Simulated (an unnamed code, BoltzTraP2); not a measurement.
# ScAgTe2 (invented, alpha-NaFeO2 type): band edges, effective masses and transport, part 2 of 4

How do electrons and holes move in ScAgTe2 (invented, alpha-NaFeO2 type)? Find the band edges, their curvature and the transport coefficients against doping.

unnamed code; DFT PBEsol, scalar-relativistic, plane waves, PAW.

So far, gap on the ground-state mesh (eV): step 2 (a first look on a coarse mesh) 0.474; step 3 (relaxing cell and atoms) 0.114. The relaxed cell has a = 4.152, c = 20.530 Å (conventional setting).

### 4. Relaxation

Gaps and masses hang on the geometry, which is therefore relaxed at this level first.

input.yaml reads:

```yaml
crystal:
  lattice:
    - [2.0762058595, 1.1986980119, 6.8432880495]
    - [-2.0762058595, 1.1986980119, 6.8432880495]
    - [0.0, -2.3973960237, 6.8432880495]
  atoms:
    - { symbol: Ag, position: [1.0, 0.0, 0.0] }
    - { symbol: Sc, position: [0.5, 0.5, 0.5] }
    - { symbol: Te, position: [0.2484057646, 0.2484057646, 0.2484057646] }
    - { symbol: Te, position: [0.7515942354, 0.7515942354, 0.7515942354] }
kpoints:
  mp_grid: { grid: [12, 12, 12] }
hamiltonian:
  xc: pbesol
scf:
  occupations: { method: gaussian, width: 0.01 }
output:
  forces: true
  stress: true
  eigenvalues: true
  write_density: true
  write_potential: true
  elf: true
  volumetric_format: npy
relax:
  adjacent_minimum: "off"
  f_tol: 0.005
  max_steps: 80
  cell: { stress_tol: 0.05 }
```

On the command line:

```sh
> dft run input.yaml --threads 2 --pin off --max-ram 5120MiB --backend cpu --events-out ev --progress --plain --runs-dir out
```

Numbers of over 12 decimals in the logs are rounded to 6 here.

The program printed:

```text
[...]
Crystal: 4 atoms, lattice volume = 102.187 Å³
Basis set: ecut = 420 eV, 1949 PW (Γ), FFT grids on a1−a2, a2, −a2+a3, exchange–correlation on 60×100×60 points (8 copies of the dense FFT grid, shifted against one another)
Bands: 38, of which v1, the nominal top of the filled ones, is band 31 counted from 1 (30 counted from 0)
Symmetry: 12 space group operations
[...]
k-points: 189 of 1728
[...]
SCF iter   1: F=—  HF=-23439.451172 eV  |F-HF|=—  |Δ(HF+E_count)|=         —  Δρ=4.73e-3  dr2=4.28e-2  ethr=1.77e-3  ⟨swp⟩=6.3  Hψ=27148  notcnv=0
[...]
SCF iter   7: F=-23439.442636 eV  HF=-23439.442636 eV  |F-HF|=4.38e-9  |Δ(HF+E_count)|=   7.02e-8  Δρ=3.80e-6  dr2=1.48e-8  ethr=1.61e-10  ⟨swp⟩=13.7  Hψ=46178  notcnv=0
SCF 1 converged in 7 iterations: F = -23439.442636 eV  dr2 = 1.48e-8
[...]
relax step   1: F+E_penalty+E_count = -23439.44263570 eV  Δ(F+E_penalty+E_count) = +0.000e0 eV  max|allowed force component| = 1.061e-2 eV/Å  Δτ_max = 0.0000 Å  P = -0.042 GPa  Ω = 102.187 Å³  (7 SCF iters, dr2 threshold 1.00e-7 eV, accepted)
Crystal: 4 atoms, lattice volume = 102.061 Å³
[...]
SCF iter   6: F=-23439.442672 eV  HF=-23439.442672 eV  |F-HF|=2.47e-10  |Δ(HF+E_count)|=   1.45e-9  Δρ=7.87e-7  dr2=6.99e-10  ethr=1.21e-11  ⟨swp⟩=6.0  Hψ=40400  notcnv=0
SCF 2 converged in 6 iterations: F = -23439.442672 eV  dr2 = 6.99e-10
relax step   2: F+E_penalty+E_count = -23439.44267184 eV  Δ(F+E_penalty+E_count) = -3.615e-5 eV  max|allowed force component| = 1.377e-2 eV/Å  Δτ_max = 0.0034 Å  P = +0.013 GPa  Ω = 102.061 Å³  energy of the carried Pulay correction = +2.175e-5 eV  (6 SCF iters, dr2 threshold 9.26e-9 eV, accepted)
Crystal: 4 atoms, lattice volume = 102.096 Å³
[...]
SCF iter   6: F=-23439.442694 eV  HF=-23439.442694 eV  |F-HF|=6.55e-11  |Δ(HF+E_count)|=  2.18e-11  Δρ=2.55e-7  dr2=9.78e-11  ethr=1.16e-12  ⟨swp⟩=5.0  Hψ=36737  notcnv=0
SCF 3 converged in 6 iterations: F = -23439.442694 eV  dr2 = 9.78e-11
relax step   3: F+E_penalty+E_count = -23439.44269435 eV  Δ(F+E_penalty+E_count) = -2.251e-5 eV  max|allowed force component| = 5.777e-5 eV/Å  Δτ_max = 0.0019 Å  P = +0.005 GPa  Ω = 102.096 Å³  energy of the carried Pulay correction = +1.568e-5 eV  (6 SCF iters, dr2 threshold 1.19e-8 eV, accepted)
[...]
SCF iter   1: F=—  HF=-23439.442676 eV  |F-HF|=—  |Δ(HF+E_count)|=         —  Δρ=1.71e-6  dr2=8.61e-10  ethr=1.28e-7  ⟨swp⟩=3.9  Hψ=46476  notcnv=0
eigensolver tolerance schedule: the retry pair's looser diagonalisation over-reported the residual by 92430.31 of it (diagonalisation noise at an unbounded share of the residual, at the tolerance the schedule requests for it); recorded, not acted on — ethr = c·dr2/N_el stays at c = 1.0e-1
[...]
SCF iter   2: F=—  HF=-23439.442679 eV  |F-HF|=—  |Δ(HF+E_count)|=   2.28e-6  Δρ=7.94e-7  dr2=1.27e-10  ethr=1.39e-12  ⟨swp⟩=4.0  Hψ=20216  notcnv=0
[...]
SCF iter   7: F=-23439.442679 eV  HF=-23439.442679 eV  |F-HF|=3.64e-12  |Δ(HF+E_count)|=  3.64e-12  Δρ=1.02e-9  dr2=7.88e-16  ethr=1.00e-12  ⟨swp⟩=3.0  Hψ=22629  notcnv=0
SCF 4 converged in 7 iterations: F = -23439.442679 eV  dr2 = 7.88e-16
relax step   4: F+E_penalty+E_count = -23439.44267874 eV  Δ(F+E_penalty+E_count) = +1.561e-5 eV  max|allowed force component| = 5.777e-5 eV/Å  Δτ_max = 0.0000 Å  P = +0.005 GPa  Ω = 102.096 Å³  stress off target by 8.33e-3 GPa  SCF on the basis re-selected at this cell (its energy is not comparable with the rows above)  (7 SCF iters)
[...]
SCF converged after 7 iterations
Free energy (F): -23439.442679 eV
[...]
Internal energy: -23439.442679 eV  (E = F + TS)
E sigma→0 (E₀):  -23439.442679 eV
Fermi energy:    11.313582 eV
[...]
--- Forces (eV/Å), atoms counted from 1 ---
  atom   1  Ag    -0.00000000    -0.00000000     0.00000000
  atom   2  Sc     0.00000000     0.00000000     0.00000000
  atom   3  Te     0.00000000     0.00000000     0.00005777
  atom   4  Te    -0.00000000    -0.00000000    -0.00005777
  max |Σ_I F_I| component: 5.78e-19 eV/Å
--- Stress (GPa, compression-positive) ---
        0.002894       0.000000      -0.000000
        0.000000       0.002894       0.000000
       -0.000000       0.000000       0.008332
  P = ⅓ Tr σ = 0.0047 GPa (0.047 kbar)
--- Band table (eV; the first three rows and the last of 189) ---
  k-point 0: bands = [... 27 lower, 9.5042, 10.5202, 10.6246, 10.6246, 12.0230, 12.0230, 12.0667, 13.6159, ... 3 higher]
  k-point 1: bands = [... 27 lower, 9.4844, 10.1688, 10.5017, 10.7065, 12.0380, 12.1032, 12.1686, 13.5783, ... 3 higher]
  k-point 2: bands = [... 27 lower, 9.3548, 9.3948, 10.2962, 10.7341, 11.9354, 12.2052, 12.4510, 13.2090, ... 3 higher]
  k-point 188: bands = [... 27 lower, 9.0612, 9.0612, 11.2596, 11.2596, 11.9793, 11.9793, 12.2200, 13.7994, ... 3 higher]
--- Relaxed structure (3 steps of the walk, 3 accepted, 1 SCFs on fresh bases) ---
[...]
cell:  # Å, volume = 102.0964 Å³
    - [2.074750, 1.197857, 6.846810]
    - [-2.074750, 1.197857, 6.846810]
    - [0, -2.395714, 6.846810]
  atoms:
    - { symbol: Ag, position: [1.000000, 5.551115123125783e-17, 0.0] }
    - { symbol: Sc, position: [0.5, 0.5, 0.5] }
    - { symbol: Te, position: [0.248479, 0.248479, 0.248479] }
    - { symbol: Te, position: [0.751521, 0.751521, 0.751521] }
```

The job ended after 67 s (2 threads of Arm Neoverse V2, shared host; peak memory 0.8 GiB; 2.2 min of CPU time).

Relaxation path:

| step | energy less that of the first step (eV) | largest force component (eV/Å) | pressure (GPa) | volume (Å³) |
| --- | --- | --- | --- | --- |
| 1 | 0.0000 | 0.0106 | -0.04 | 102.19 |
| 2 | 0.0000 | 0.0138 | 0.01 | 102.06 |
| 3 | -0.0001 | 0.0001 | 0.00 | 102.10 |
| 4* | 0.0000 | 0.0001 | 0.00 | 102.10 |

Relaxation steps marked * repeat the geometry before them on a plane-wave basis chosen anew for their cell, so energy and pressure can jump there.

The run keeps the 12 symmetry operations that it works with, so distortions that break them were not tested.

| conventional cell, symmetrised | before | after | change |
| --- | --- | --- | --- |
| a (Å) | 4.152 | 4.149 | -0.1 % |
| b (Å) | 4.152 | 4.149 | -0.1 % |
| c (Å) | 20.530 | 20.540 | +0.1 % |
| volume (Å³/atom) | 25.55 | 25.52 | -0.1 % |

The relaxed structure:

```xyz
4
Lattice="2.0747 1.1979 6.8468 -2.0747 1.1979 6.8468 0.0000 -2.3957 6.8468" Properties=species:S:1:pos:R:3 pbc="T T T"
Ag    2.0747    1.1979    6.8468
Sc    0.0000    0.0000   10.2702
Te    0.0000    0.0000    5.1039
Te    0.0000    0.0000   15.4366
```

This step gave:

- free energy: -23439.4427 eV
- pressure: 0.004707 GPa
- energy per atom: -5859.8607 eV
- volume per atom: 25.52 Å³
- gap on the ground-state mesh: 0.1082 eV
- direct gap on the ground-state mesh: 0.7197 eV

Electrostatic potential energy in the ac plane of the cell as run, not the conventional one, at fractional y = 0.000, with atoms of Ag within 0.2 Å of it. With pseudopotentials it is smooth inside the atoms' cores, unlike the true potential.

Values in eV, 11 rows by 16 columns, each cell a mean:
```
-23 -23 -12   7  13  13  12  12  13  14  14  14  14  13   5 -14
 -2 -16 -19  -7   9  12  10   7   8  11  13  14  14  15  14  11
 13   9   2   0   6  11  11   5  -3  -1   7  12  13  14  14  14
 13  12  12  11  11  12  13  11   2  -8  -8   2  10  13  14  14
 13  11   9   8  10  13  14  14  12   5  -5  -8   1  10  13  14
 14  12   9   0  -3   4  11  14  14  13  10   3   0   5  11  13
 14  14  12   7  -4  -9  -3   7  13  14  13  12  10   9  11  13
 14  14  14  12   8  -1  -8  -5   6  12  12  11  10  11  12  13
 14  14  14  14  13  11   6   0   1   9  11   9  -1  -5   1  10
  1  12  14  15  14  14  13  11   9  10  11  12   3 -16 -22 -15
-22  -9   9  14  14  14  14  14  13  13  13  13  12   1 -19 -24
```
Columns run along a (7.3 Å; values clipped at the 3rd and 97th percentile), rows up along c (7.3 Å). Atoms in or near the plane, at fractional coordinates: Ag at (0.00, 0.00).

Valence density in the ac plane of the cell as run, not the conventional one, at fractional y = 0.000, with atoms of Ag within 0.2 Å of it. It is the smooth field of the valence electrons, not physical close to the nuclei.

Values in e/Å³, 11 rows by 16 columns, each cell a mean:
```
14 12  4  0  0  0  0  0  0  0  0  0  0  0  1  5
 2  5  5  2  0  0  0  0  0  0  0  0  0  0  0  0
 0  0  1  1  0  0  0  0  1  1  0  0  0  0  0  0
 0  0  0  0  0  0  0  0  0  1  1  0  0  0  0  0
 0  0  0  0  0  0  0  0  0  0  1  1  0  0  0  0
 0  0  0  0  1  0  0  0  0  0  0  0  0  0  0  0
 0  0  0  0  1  1  1  0  0  0  0  0  0  0  0  0
 0  0  0  0  0  1  1  1  0  0  0  0  0  0  0  0
 0  0  0  0  0  0  0  1  0  0  0  0  1  1  1  0
 1  0  0  0  0  0  0  0  0  0  0  0  1  4  8  5
12  3  0  0  0  0  0  0  0  0  0  0  0  1  7 16
```
Columns run along a (7.3 Å), rows up along c (7.3 Å). Atoms in or near the plane, at fractional coordinates: Ag at (0.00, 0.00).

ELF in the ac plane of the cell as run, not the conventional one, at fractional y = 0.000, with atoms of Ag within 0.2 Å of it. It is the smooth field of the valence electrons, not physical close to the nuclei.

Ten even steps from '_' (0.06) to '@' (0.78), each cell a mean:
```
@@@@**--..::==++**==--::::::::..__..==##
##%%##++::..==**####**--::....______..==
--**##**--..::**##%%%%##==::__________..
..::==++==::..==######%%##++::__________
......----::..--**##**##%%%%++..______..
--::::..........==##******##%%++::__..::
==++++--::....__::**##******##%%++::..::
++**##**++--..____--**##******%%##==::::
==########**++::____--####****##%%##--::
::++%%########**--____--**##****##%%**--
::--##%%##****##**--____--**######%%##==
--::==##%%##****##**--____::==**######**
--..::++%%##******##**::____..--==****++
--..__::++%%##******##++..........::====
::..____::**%%####**##**--....::::....::
..________::++%%%%######++::..--==--::..
..__________::++##%%####**--..--++**++--
--..__________::==##%%####++::..==####**
##==..____......::--++##**++::..::**%%@@
@@##--....::------::::==++==--....--##@@
```
Columns run along a (7.3 Å), rows up along c (7.3 Å). Atoms in or near the plane, at fractional coordinates: Ag at (0.00, 0.00).

### 5. Tighter thresholds

The runs that follow take small differences, which need a base closer to rest than an ordinary relaxation gives.

input.yaml reads:

```yaml
crystal:
  lattice:
    - [2.0747495008, 1.1978571828, 6.8468103765]
    - [-2.0747495008, 1.1978571828, 6.8468103765]
    - [0.0, -2.3957143656, 6.8468103765]
  atoms:
    - { symbol: Ag, position: [1.0, 0.0, 0.0] }
    - { symbol: Sc, position: [0.5, 0.5, 0.5] }
    - { symbol: Te, position: [0.248478799, 0.248478799, 0.248478799] }
    - { symbol: Te, position: [0.751521201, 0.751521201, 0.751521201] }
kpoints:
  mp_grid: { grid: [12, 12, 12] }
hamiltonian:
  xc: pbesol
scf:
  occupations: { method: gaussian, width: 0.01 }
output:
  forces: true
  stress: true
  eigenvalues: true
relax:
  adjacent_minimum: "off"
  f_tol: 0.001
  max_steps: 60
  cell: { stress_tol: 0.01 }
```

The program printed:

```text
[...]
Crystal: 4 atoms, lattice volume = 102.096 Å³
Basis set: ecut = 420 eV, 1949 PW (Γ), FFT grids on a1−a3, a2−a3, a3, exchange–correlation on 60×60×100 points (8 copies of the dense FFT grid, shifted against one another)
Bands: 38, of which v1, the nominal top of the filled ones, is band 31 counted from 1 (30 counted from 0)
Symmetry: 12 space group operations
[...]
cell:  # Å, volume = 102.0964 Å³
    - [2.074750, 1.197857, 6.8468103765]
    - [-2.074750, 1.197857, 6.8468103765]
    - [0.0, -2.395714, 6.8468103765]
  atoms:
    - { symbol: Ag, position: [1.0, 0.0, -5.551115123125783e-17] }
    - { symbol: Sc, position: [0.5, 0.5, 0.500000] }
    - { symbol: Te, position: [0.248478799, 0.248478799, 0.248479] }
    - { symbol: Te, position: [0.751521201, 0.751521201, 0.751521] }
[key lines of the parts left out:]
SCF converged after 10 iterations
Free energy (F): -23439.442679 eV
Fermi energy:    11.313582 eV
P = ⅓ Tr σ = 0.0047 GPa (0.047 kbar)
```

Elapsed: 36 s, on 2 threads; peak memory 0.79 GiB; 71 s of CPU time.

Little changed from the start: no atom moved by 0.005 Å and no cell edge by 0.1 %.

### 6. Band mesh and path

Transport needs the bands over the whole zone. They are solved at fixed density on 18×18×18 points, with empty bands.

input.yaml, the sections that differ from step 5:

```yaml
kpoints:
  mp_grid: { grid: [12, 12, 12] }
  band_path:
    path:
      - [[0.0, 0.0, 0.0], [0.5, 0.5, 0.5], [0.81292807, 0.18707193, 0.5]]
      - [[0.5, -0.18707193, 0.18707193], [0.5, 0.0, 0.0], [0.0, 0.0, 0.0], [0.34353597, -0.34353597, 0.0]]
      - [[0.65646403, 0.0, 0.34353597], [0.5, 0.0, 0.5], [0.0, 0.0, 0.0]]
    npoints: 8
scf:
  occupations: { method: gaussian, width: 0.01 }
  n_extra_bands: 10
output:
  eigenvalues: true
  boltztrap: { nscf_kmesh: [18, 18, 18] }
checkpoint:
  read: start.run
  write: ck
  compress: false
  write_wavefunctions: false
  write_every: 100000
# crystal, hamiltonian: as in step 5
# relax: removed
```

The program printed:

```text
Warning: checkpoint.read: basis.xc_grid differs: saved 2, current 1 (points along each axis for each point of the dense box; where the key is left out runs that use forces, runs that use the stress, dielectric runs by a finite field, finite-displacement phonons, runs of phonons.displacement_patterns under a GGA or a meta-GGA, phonons by method: dfpt, dielectric runs by the response, runs on support functions, runs on [...]
[...]
Crystal: 4 atoms, lattice volume = 102.096 Å³
Basis set: ecut = 420 eV, 1949 PW (Γ), FFT grids on a1−a3, a2−a3, a3
Bands: 41, of which v1, the nominal top of the filled ones, is band 31 counted from 1 (30 counted from 0)
Symmetry: 12 space group operations
[...]
k-points: 189 of 1728
[...]
SCF iter   6: F=-23439.442681 eV  HF=-23439.442681 eV  |F-HF|=0.00e0  |Δ(HF+E_count)|=  3.64e-12  Δρ=8.52e-9  dr2=6.36e-14  ethr=1.00e-12  ⟨swp⟩=1.0  Hψ=16254  notcnv=0
SCF 1 converged in 6 iterations: F = -23439.442681 eV  dr2 = 6.36e-14
[...]
NSCF: frozen V_eff on 59 k-points
[...]
SCF converged after 6 iterations
Free energy (F): -23439.442681 eV
[...]
Internal energy: -23439.442681 eV  (E = F + TS)
E sigma→0 (E₀):  -23439.442681 eV
Fermi energy:    11.313582 eV
[...]
--- Band table (eV; the first three rows and the last of 189) ---
  k-point 0: bands = [... 27 lower, 9.5042, 10.5202, 10.6246, 10.6246, 12.0230, 12.0230, 12.0667, 13.6159, ... 6 higher]
  k-point 1: bands = [... 27 lower, 9.4844, 10.1688, 10.5017, 10.7065, 12.0380, 12.1032, 12.1686, 13.5783, ... 6 higher]
  k-point 2: bands = [... 27 lower, 9.3548, 9.3948, 10.2962, 10.7341, 11.9354, 12.2052, 12.4510, 13.2090, ... 6 higher]
  k-point 188: bands = [... 27 lower, 9.0612, 9.0612, 11.2596, 11.2596, 11.9793, 11.9793, 12.2200, 13.7994, ... 6 higher]
```

Run time: 50 s. Hardware: 2 threads; peak memory 1.2 GiB.

Electronic bands along the path, in eV, zero at the Fermi level of the run; v1 is the highest filled band, c1 the lowest empty one:

| point | v4 | v3 | v2 | v1 | c1 | c2 | c3 | c4 |
| --- | --- | --- | --- | --- | --- | --- | --- | --- |
| Γ | -1.81 | -0.79 | -0.69 | -0.69 | 0.71 | 0.71 | 0.75 | 2.30 |
| halfway | -2.06 | -1.94 | -0.35 | -0.35 | 0.69 | 0.69 | 0.93 | 2.72 |
| T | -2.25 | -2.25 | -0.05 | -0.05 | 0.67 | 0.67 | 0.91 | 2.49 |
| halfway | -2.67 | -2.10 | -1.98 | -1.08 | 0.63 | 0.81 | 1.65 | 2.07 |
| H2 | -3.26 | -3.12 | -1.78 | -1.39 | 0.64 | 0.97 | 1.45 | 1.69 |
| jump to H0 | -3.26 | -3.12 | -1.78 | -1.39 | 0.64 | 0.97 | 1.45 | 1.69 |
| halfway | -3.34 | -2.81 | -1.92 | -1.62 | 0.85 | 0.93 | 1.42 | 1.47 |
| L | -3.48 | -2.67 | -1.71 | -1.07 | 0.29 | 1.41 | 1.54 | 2.10 |
| halfway | -2.68 | -2.12 | -1.12 | -0.98 | 0.49 | 1.08 | 1.36 | 1.89 |
| Γ | -1.81 | -0.79 | -0.69 | -0.69 | 0.71 | 0.71 | 0.75 | 2.30 |
| halfway | -3.20 | -2.06 | -1.88 | -0.80 | 0.63 | 1.13 | 1.24 | 1.49 |
| S0 | -3.43 | -3.01 | -1.84 | -1.41 | 0.62 | 1.03 | 1.42 | 1.65 |
| jump to S2 | -3.43 | -3.01 | -1.84 | -1.41 | 0.62 | 1.03 | 1.42 | 1.65 |
| halfway | -3.03 | -2.73 | -1.48 | -1.34 | 0.22 | 1.29 | 1.37 | 1.80 |
| F | -2.45 | -2.38 | -1.60 | -1.24 | 0.05 | 0.91 | 1.43 | 1.55 |
| halfway | -2.96 | -2.32 | -0.83 | -0.69 | 0.52 | 1.07 | 1.30 | 2.19 |
| Γ | -1.81 | -0.79 | -0.69 | -0.69 | 0.71 | 0.71 | 0.75 | 2.30 |

The path shows an indirect gap of 0.11 eV (valence top at T, conduction bottom at F). The least direct gap is 0.72 eV.

### 7. Search between mesh points

An extremum need not lie on a mesh point. Small steps around each candidate give slope and curvature, and a Newton step moves towards the true extremum.

input.yaml, the sections that differ from step 6:

```yaml
kpoints:
  mp_grid: { grid: [12, 12, 12] }
output:
  eigenvalues: true
  eigenstates:
    kpoints:
      - [0.055555556, 0.111111111, -0.055555556]
      - [0.07183665, 0.094830016, -0.055555556]
      - [0.06495545, 0.120511006, -0.074355344]
      - [0.109284244, 0.164839799, -0.001826868]
      - [0.073714757, 0.106245368, -0.068849014]
      - [0.060421299, 0.092951909, -0.042262097]
      - [0.105059948, 0.137590558, -0.017563636]
      - [0.029076108, 0.061606719, -0.093547475]
      - [0.100194204, 0.15574976, -0.030857094]
      - [0.024210365, 0.079765921, -0.106840933]
      - [0.039274461, 0.127392206, -0.055555556]
      - [0.046155661, 0.101711217, -0.036755767]
      - [0.001826868, 0.057382423, -0.109284244]
      - [0.037396354, 0.115976855, -0.042262097]
      - [0.050689812, 0.129270313, -0.068849014]
      - [0.006051163, 0.084631664, -0.093547475]
      - [0.082035003, 0.160615503, -0.017563636]
      - [0.010916907, 0.066472462, -0.080254017]
      - [0.086900746, 0.142456302, -0.004270178]
# crystal, hamiltonian, scf, checkpoint: as in step 6
```

The program printed:

```text
[...]
Crystal: 4 atoms, lattice volume = 102.096 Å³
Basis set: ecut = 420 eV, 1949 PW (Γ), FFT grids on a1−a3, a2−a3, a3
Bands: 41, of which v1, the nominal top of the filled ones, is band 31 counted from 1 (30 counted from 0)
Symmetry: 12 space group operations
[...]
k-points: 189 of 1728
[...]
SCF iter   6: F=-23439.442681 eV  HF=-23439.442681 eV  |F-HF|=0.00e0  |Δ(HF+E_count)|=  3.64e-12  Δρ=8.52e-9  dr2=6.36e-14  ethr=1.00e-12  ⟨swp⟩=1.0  Hψ=16254  notcnv=0
SCF 1 converged in 6 iterations: F = -23439.442681 eV  dr2 = 6.36e-14
[...]
SCF converged after 6 iterations
Free energy (F): -23439.442681 eV
[...]
Internal energy: -23439.442681 eV  (E = F + TS)
E sigma→0 (E₀):  -23439.442681 eV
Fermi energy:    11.313582 eV
[...]
--- Band table (eV; the first three rows and the last of 189) ---
  k-point 0: bands = [... 27 lower, 9.5042, 10.5202, 10.6246, 10.6246, 12.0230, 12.0230, 12.0667, 13.6159, ... 6 higher]
  k-point 1: bands = [... 27 lower, 9.4844, 10.1688, 10.5017, 10.7065, 12.0380, 12.1032, 12.1686, 13.5783, ... 6 higher]
  k-point 2: bands = [... 27 lower, 9.3548, 9.3948, 10.2962, 10.7341, 11.9354, 12.2052, 12.4510, 13.2090, ... 6 higher]
  k-point 188: bands = [... 27 lower, 9.0612, 9.0612, 11.2596, 11.2596, 11.9793, 11.9793, 12.2200, 13.7994, ... 6 higher]
```

Run time: 17 s. Hardware: 2 threads; peak memory 0.77 GiB.

(Part 2 of 4 ends here.)

[Launcher and loader lines and one remark on files are left out of these logs.]

[Logs are printed without paths, hosts, clocks, repeated set-up lines and the standing remarks that a program may print on its own settings, such as how far it seeks lower states.]

[Hosts, paths, dates, database ids (printed as entryN), source tags and the programs' standing remarks are cut or masked in the printed files.]
